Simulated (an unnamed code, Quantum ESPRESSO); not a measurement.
# Tuning the work function of Nb(100), part 3 of 9

Aim: how a monolayer of each of several elements shifts the work function of Nb(100).

Quantum ESPRESSO 7.5; plane-wave DFT, PBE, GBRV ultrasoft pseudopotentials; geometry by the unnamed code with PAW datasets.

So far. Step 3 (Self-consistent run, clean face): The run needed 36 iterations to bring the estimated error under 1e-07 Ry; the largest force on any atom, held or free, is 1.33 eV/Å. Step 3 (Self-consistent run, clean face): Inside the slab this potential holds the local part of the pseudopotentials, which can be repulsive at the nuclei; only its value in the vacuum has a meaning of its own.

### Step 4. Projections on atomic orbitals, clean face

projwfc.x splits the states by atom and orbital; the spilling says how much the atomic basis misses.

File clean.pdos.in:

```
&projwfc
  prefix = 'clean.esm'
  outdir = './out'
  filpdos = 'clean.pdos'
  Emin = -11.695
  Emax = 0.305
  DeltaE = 0.1
  ngauss = 0
  degauss = 0.01
/
```

Launch:

```
$ OMP_NUM_THREADS=1 mpirun -n 2 projwfc.x -in clean.pdos.in > clean.pdos.out
```

Numbers of over 12 decimals in the logs are rounded to 6 here.

Output:

```text
[banner, memory and clock lines left out]
Program PROJWFC v.7.5 starts

          URL

     ./out/clean.esm.save/

     IMPORTANT: XC functional enforced from input :
     Exchange-correlation= PBE
                           (   1   4   3   4   0   0   0)
     Any further DFT definition will be discarded
     Please, verify this is what you really want

     negative rho (up, down):  4.149E-03 0.000E+00

     Gaussian broadening (read from input): ngauss,degauss=   0    0.010000

     Calling projwave ....

  Problem Sizes
  natomwfc =           65
  nbnd     =           40
  nkstot   =           15
  npwx     =         3610
  nkb      =           90

     Atomic states used for projection
     (read from pseudopotential files):

     state #   1: atom   1 (Nb ), wfc  1 (l=0 m= 1)
     state #   2: atom   1 (Nb ), wfc  2 (l=1 m= 1)
     state #   3: atom   1 (Nb ), wfc  2 (l=1 m= 2)
     state #   4: atom   1 (Nb ), wfc  2 (l=1 m= 3)
     state #   5: atom   1 (Nb ), wfc  3 (l=2 m= 1)
     state #   6: atom   1 (Nb ), wfc  3 (l=2 m= 2)
     state #   7: atom   1 (Nb ), wfc  3 (l=2 m= 3)
     state #   8: atom   1 (Nb ), wfc  3 (l=2 m= 4)
     state #   9: atom   1 (Nb ), wfc  3 (l=2 m= 5)
     state #  10: atom   1 (Nb ), wfc  4 (l=0 m= 1)
     state #  11: atom   1 (Nb ), wfc  5 (l=1 m= 1)
     state #  12: atom   1 (Nb ), wfc  5 (l=1 m= 2)
     state #  13: atom   1 (Nb ), wfc  5 (l=1 m= 3)
     state #  14: atom   2 (Nb ), wfc  1 (l=0 m= 1)
     state #  15: atom   2 (Nb ), wfc  2 (l=1 m= 1)
     state #  16: atom   2 (Nb ), wfc  2 (l=1 m= 2)
     state #  17: atom   2 (Nb ), wfc  2 (l=1 m= 3)
     state #  18: atom   2 (Nb ), wfc  3 (l=2 m= 1)
     state #  19: atom   2 (Nb ), wfc  3 (l=2 m= 2)
     state #  20: atom   2 (Nb ), wfc  3 (l=2 m= 3)
     state #  21: atom   2 (Nb ), wfc  3 (l=2 m= 4)
     state #  22: atom   2 (Nb ), wfc  3 (l=2 m= 5)
     state #  23: atom   2 (Nb ), wfc  4 (l=0 m= 1)
     state #  24: atom   2 (Nb ), wfc  5 (l=1 m= 1)
     state #  25: atom   2 (Nb ), wfc  5 (l=1 m= 2)
     state #  26: atom   2 (Nb ), wfc  5 (l=1 m= 3)
     state #  27: atom   3 (Nb ), wfc  1 (l=0 m= 1)
     state #  28: atom   3 (Nb ), wfc  2 (l=1 m= 1)
     state #  29: atom   3 (Nb ), wfc  2 (l=1 m= 2)
     state #  30: atom   3 (Nb ), wfc  2 (l=1 m= 3)
     state #  31: atom   3 (Nb ), wfc  3 (l=2 m= 1)
     state #  32: atom   3 (Nb ), wfc  3 (l=2 m= 2)
     state #  33: atom   3 (Nb ), wfc  3 (l=2 m= 3)
     state #  34: atom   3 (Nb ), wfc  3 (l=2 m= 4)
     state #  35: atom   3 (Nb ), wfc  3 (l=2 m= 5)
     state #  36: atom   3 (Nb ), wfc  4 (l=0 m= 1)
     state #  37: atom   3 (Nb ), wfc  5 (l=1 m= 1)
     state #  38: atom   3 (Nb ), wfc  5 (l=1 m= 2)
     state #  39: atom   3 (Nb ), wfc  5 (l=1 m= 3)
     state #  40: atom   4 (Nb ), wfc  1 (l=0 m= 1)
     state #  41: atom   4 (Nb ), wfc  2 (l=1 m= 1)
     state #  42: atom   4 (Nb ), wfc  2 (l=1 m= 2)
     state #  43: atom   4 (Nb ), wfc  2 (l=1 m= 3)
     state #  44: atom   4 (Nb ), wfc  3 (l=2 m= 1)
     state #  45: atom   4 (Nb ), wfc  3 (l=2 m= 2)
     state #  46: atom   4 (Nb ), wfc  3 (l=2 m= 3)
     state #  47: atom   4 (Nb ), wfc  3 (l=2 m= 4)
     state #  48: atom   4 (Nb ), wfc  3 (l=2 m= 5)
     state #  49: atom   4 (Nb ), wfc  4 (l=0 m= 1)
     state #  50: atom   4 (Nb ), wfc  5 (l=1 m= 1)
     state #  51: atom   4 (Nb ), wfc  5 (l=1 m= 2)
     state #  52: atom   4 (Nb ), wfc  5 (l=1 m= 3)
     state #  53: atom   5 (Nb ), wfc  1 (l=0 m= 1)
     state #  54: atom   5 (Nb ), wfc  2 (l=1 m= 1)
     state #  55: atom   5 (Nb ), wfc  2 (l=1 m= 2)
     state #  56: atom   5 (Nb ), wfc  2 (l=1 m= 3)
     state #  57: atom   5 (Nb ), wfc  3 (l=2 m= 1)
     state #  58: atom   5 (Nb ), wfc  3 (l=2 m= 2)
     state #  59: atom   5 (Nb ), wfc  3 (l=2 m= 3)
     state #  60: atom   5 (Nb ), wfc  3 (l=2 m= 4)
     state #  61: atom   5 (Nb ), wfc  3 (l=2 m= 5)
     state #  62: atom   5 (Nb ), wfc  4 (l=0 m= 1)
     state #  63: atom   5 (Nb ), wfc  5 (l=1 m= 1)
     state #  64: atom   5 (Nb ), wfc  5 (l=1 m= 2)
     state #  65: atom   5 (Nb ), wfc  5 (l=1 m= 3)

[... projections of each state ...]
Lowdin Charges:

     Atom #   1: total charge =  12.8954, s =  2.2949,
     Atom #   1: total charge =  12.8954, p =  6.6166, pz=  2.1348, px=  2.2409, py=  2.2409,
     Atom #   1: total charge =  12.8954, d =  3.9839, dz2=  0.8075, dxz=  0.7817, dyz=  0.7817, dx2-y2=  0.7890, dxy=  0.8242,
     Atom #   2: total charge =  13.0904, s =  2.2032,
     Atom #   2: total charge =  13.0904, p =  6.8011, pz=  2.2720, px=  2.2646, py=  2.2646,
     Atom #   2: total charge =  13.0904, d =  4.0861, dz2=  0.7072, dxz=  0.9029, dyz=  0.9029, dx2-y2=  0.6726, dxy=  0.9003,
     Atom #   3: total charge =  12.9652, s =  2.1782,
     Atom #   3: total charge =  12.9652, p =  6.7198, pz=  2.2578, px=  2.2310, py=  2.2310,
     Atom #   3: total charge =  12.9652, d =  4.0673, dz2=  0.6881, dxz=  0.8624, dyz=  0.8624, dx2-y2=  0.7834, dxy=  0.8710,
     Atom #   4: total charge =  13.1217, s =  2.1976,
     Atom #   4: total charge =  13.1217, p =  6.7739, pz=  2.2596, px=  2.2571, py=  2.2571,
     Atom #   4: total charge =  13.1217, d =  4.1503, dz2=  0.7178, dxz=  0.9143, dyz=  0.9143, dx2-y2=  0.6770, dxy=  0.9268,
     Atom #   5: total charge =  12.8800, s =  2.2810,
     Atom #   5: total charge =  12.8800, p =  6.5774, pz=  2.1209, px=  2.2282, py=  2.2282,
     Atom #   5: total charge =  12.8800, d =  4.0217, dz2=  0.8103, dxz=  0.7605, dyz=  0.7605, dx2-y2=  0.7825, dxy=  0.9079,
     Spilling Parameter:   0.0007

Note: The following floating-point exceptions are signalling: IEEE_DIVIDE_BY_ZERO IEEE_UNDERFLOW_FLAG IEEE_DENORMAL
Note: The following floating-point exceptions are signalling: IEEE_DIVIDE_BY_ZERO IEEE_UNDERFLOW_FLAG IEEE_DENORMAL
```

This step gave:

| Quantity | Value |
| --- | --- |
| spilling of the projection | 7.00e-4 |

Projected DOS an atom over height of the atomic layer and energy from the Fermi level. Columns are the atomic layers from the bottom up.

Values in states/eV, 22 rows by 5 columns, each cell a mean:
```
1.84 0.57 0.77 0.49 1.81
2.57 0.97 0.75 0.88 2.53
2.07 0.95 0.67 0.78 1.52
1.78 1.26 1.31 1.12 1.58
1.65 1.16 1.31 1.14 1.77
1.73 1.51 1.70 1.63 1.60
1.47 1.70 1.27 1.67 1.42
1.02 1.35 1.07 1.47 1.18
1.36 1.61 1.39 1.39 1.24
0.91 1.24 1.12 1.31 1.06
0.56 1.08 1.38 1.25 0.75
0.23 0.38 0.48 0.46 0.29
0.16 0.22 0.24 0.21 0.15
0.04 0.08 0.09 0.07 0.04
0.05 0.09 0.10 0.08 0.05
0.04 0.06 0.07 0.06 0.04
0.00 0.01 0.01 0.00 0.00
0.00 0.00 0.00 0.00 0.00
0.00 0.00 0.00 0.00 0.00
0.00 0.00 0.00 0.00 0.00
0.00 0.00 0.00 0.00 0.00
0.00 0.00 0.00 0.00 0.00
```
Columns: height of the atomic layer (Å) from -3.22 to 3.22 (not evenly spaced); rows upwards: energy from the Fermi level (eV) from -8.00 to 1.00.

The atomic orbitals miss 0.1 % of the occupied states; for empty states the projections can miss much more.

### Step 5. Geometry from the unnamed code, C overlayer

Level of this step: plane-wave DFT, PBE, unnamed-code PAW (unnamed code).

System of this step: Nb(100), 5 layers, one monolayer of C on hollow sites. The cell holds 6 atoms: 5 Nb and 1 C. Cell: a = 3.300 Å, b = 3.300 Å, c = 25.600 Å, α = 90.0°, β = 90.0°, γ = 90.0°. It derives from Nb. Vacuum lies along c.

File input.yaml:

```yaml
crystal:
  lattice:
    - [3.3, 0.0, 0.0]
    - [0.0, 3.3, 0.0]
    - [0.0, 0.0, 25.6]
  atoms:
    - { symbol: Nb, position: [0.0, 0.0, 0.32421875] }
    - { symbol: Nb, position: [0.5, 0.5, 0.388671875] }
    - { symbol: Nb, position: [0.0, 0.0, 0.453125] }
    - { symbol: Nb, position: [0.5, 0.5, 0.517578125] }
    - { symbol: Nb, position: [0.0, 0.0, 0.58203125] }
    - { symbol: C, position: [0.5, 0.5, 0.6096526086] }
kpoints:
  mp_grid: { grid: [8, 8, 1] }
hamiltonian:
  xc: pbe
scf:
  occupations: { method: fermi_dirac, width: 0.1 }
  convergence: { dr2_threshold: 1.0e-08 }
efield:
  axis: 3
  dipole_correction: true
  ramp_position: 0.97
  ramp_width: 0.04
relax:
  f_tol: 0.01
  constraints: [{ sites: [0, 1, 2] }]
output:
  write_potential: true
  write_density: true
  volumetric_format: npy
```

Launch:

```
$ dft run input.yaml --threads 2 --pin off --max-ram 4096MiB --backend cpu --events-out ev --progress --plain --runs-dir out
```

Output:

```text
[...]
Crystal: 6 atoms, lattice volume = 278.784 Å³
Basis set: ecut = 420 eV, 5549 PW (Γ), exchange–correlation on 48×48×360 points (8 copies of the dense FFT grid, shifted against one another)
Bands: 42, of which v1, the nominal top of the filled ones, is band 35 counted from 1 (34 counted from 0)
Symmetry: 8 space group operations
[...]
F+E_penalty+E_count = -23009.99965456 eV   max|allowed force component| = 1.071e-3 eV/Å
  atoms:
    - { symbol: Nb, position: [0.0, 0.0, 0.32421875] }
    - { symbol: Nb, position: [0.5, 0.5, 0.388672] }
    - { symbol: Nb, position: [0.0, 0.0, 0.453125] }
    - { symbol: Nb, position: [0.5, 0.5, 0.515522] }
    - { symbol: Nb, position: [0, 0.0, 0.591066] }
    - { symbol: C, position: [0.5, 0.5, 0.600655] }
[key lines of the parts left out:]
SCF converged after 6 iterations
Free energy (F): -23009.999655 eV
Fermi energy:    3.511821 eV
Dipole field:    D = -0.022090 V/Å  (p = -0.034034 e·Å, saw-weighted, corrected)
Work function:   Φ+ = 4.3097 eV   Φ− = 3.7442 eV
```

The job ended after 33 s (2 threads; peak memory 0.6 GiB).

Step by step:

| step | energy less that of the first step (eV) | largest force component (eV/Å) |
| --- | --- | --- |
| 1 | 0.0000 | 3.5068 |
| 2 | -0.7195 | 0.9752 |
| 3 | -0.7719 | 0.0958 |
| 4 | -0.7741 | 0.0430 |
| 5 | -0.7743 | 0.0011 |

The atoms that moved most (Å):

| atom | dx | dy | dz | length |
| --- | --- | --- | --- | --- |
| Nb5 | 0.000 | 0.000 | 0.231 | 0.231 |
| C6 | 0.000 | 0.000 | -0.230 | 0.230 |
| Nb4 | 0.000 | 0.000 | -0.053 | 0.053 |

The relaxed structure:

```xyz
6
Lattice="3.3000 0.0000 0.0000 0.0000 3.3000 0.0000 0.0000 0.0000 25.6000" Properties=species:S:1:pos:R:3
Nb    0.0000    0.0000    8.3000
Nb    1.6500    1.6500    9.9500
Nb    0.0000    0.0000   11.6000
Nb    1.6500    1.6500   13.1974
Nb    0.0000    0.0000   15.1313
C     1.6500    1.6500   15.3768
```

The relaxation lowers the energy by 129 meV an atom. Held were the atoms numbered 1, 2 and 3; the forces quoted are those on the free ones.

This step gave:

* free energy: -23009.9997 eV
* energy at zero smearing: -23009.8821 eV
* smearing term TS: 0.2351 eV
* Fermi energy: 3.512 eV
* work function of the upper face: 4.310 eV
* work function of the lower face: 3.744 eV
* dipole along the normal: -0.03403 e·Å

(Continued in part 4 of 9.)

[Logs are printed without paths, hosts, clocks, repeated set-up lines and the standing remarks that a program may print on its own settings, such as how far it seeks lower states.]

[Hosts, paths, dates, database ids (printed as entryN), source tags and the programs' standing remarks are cut or masked in the printed files.]

[Maps of the electrostatic potential energy from the unnamed code leave out the sawtooth potential of an applied field or a dipole correction, so their vacuum need not be flat; planar profiles and work functions include it.]
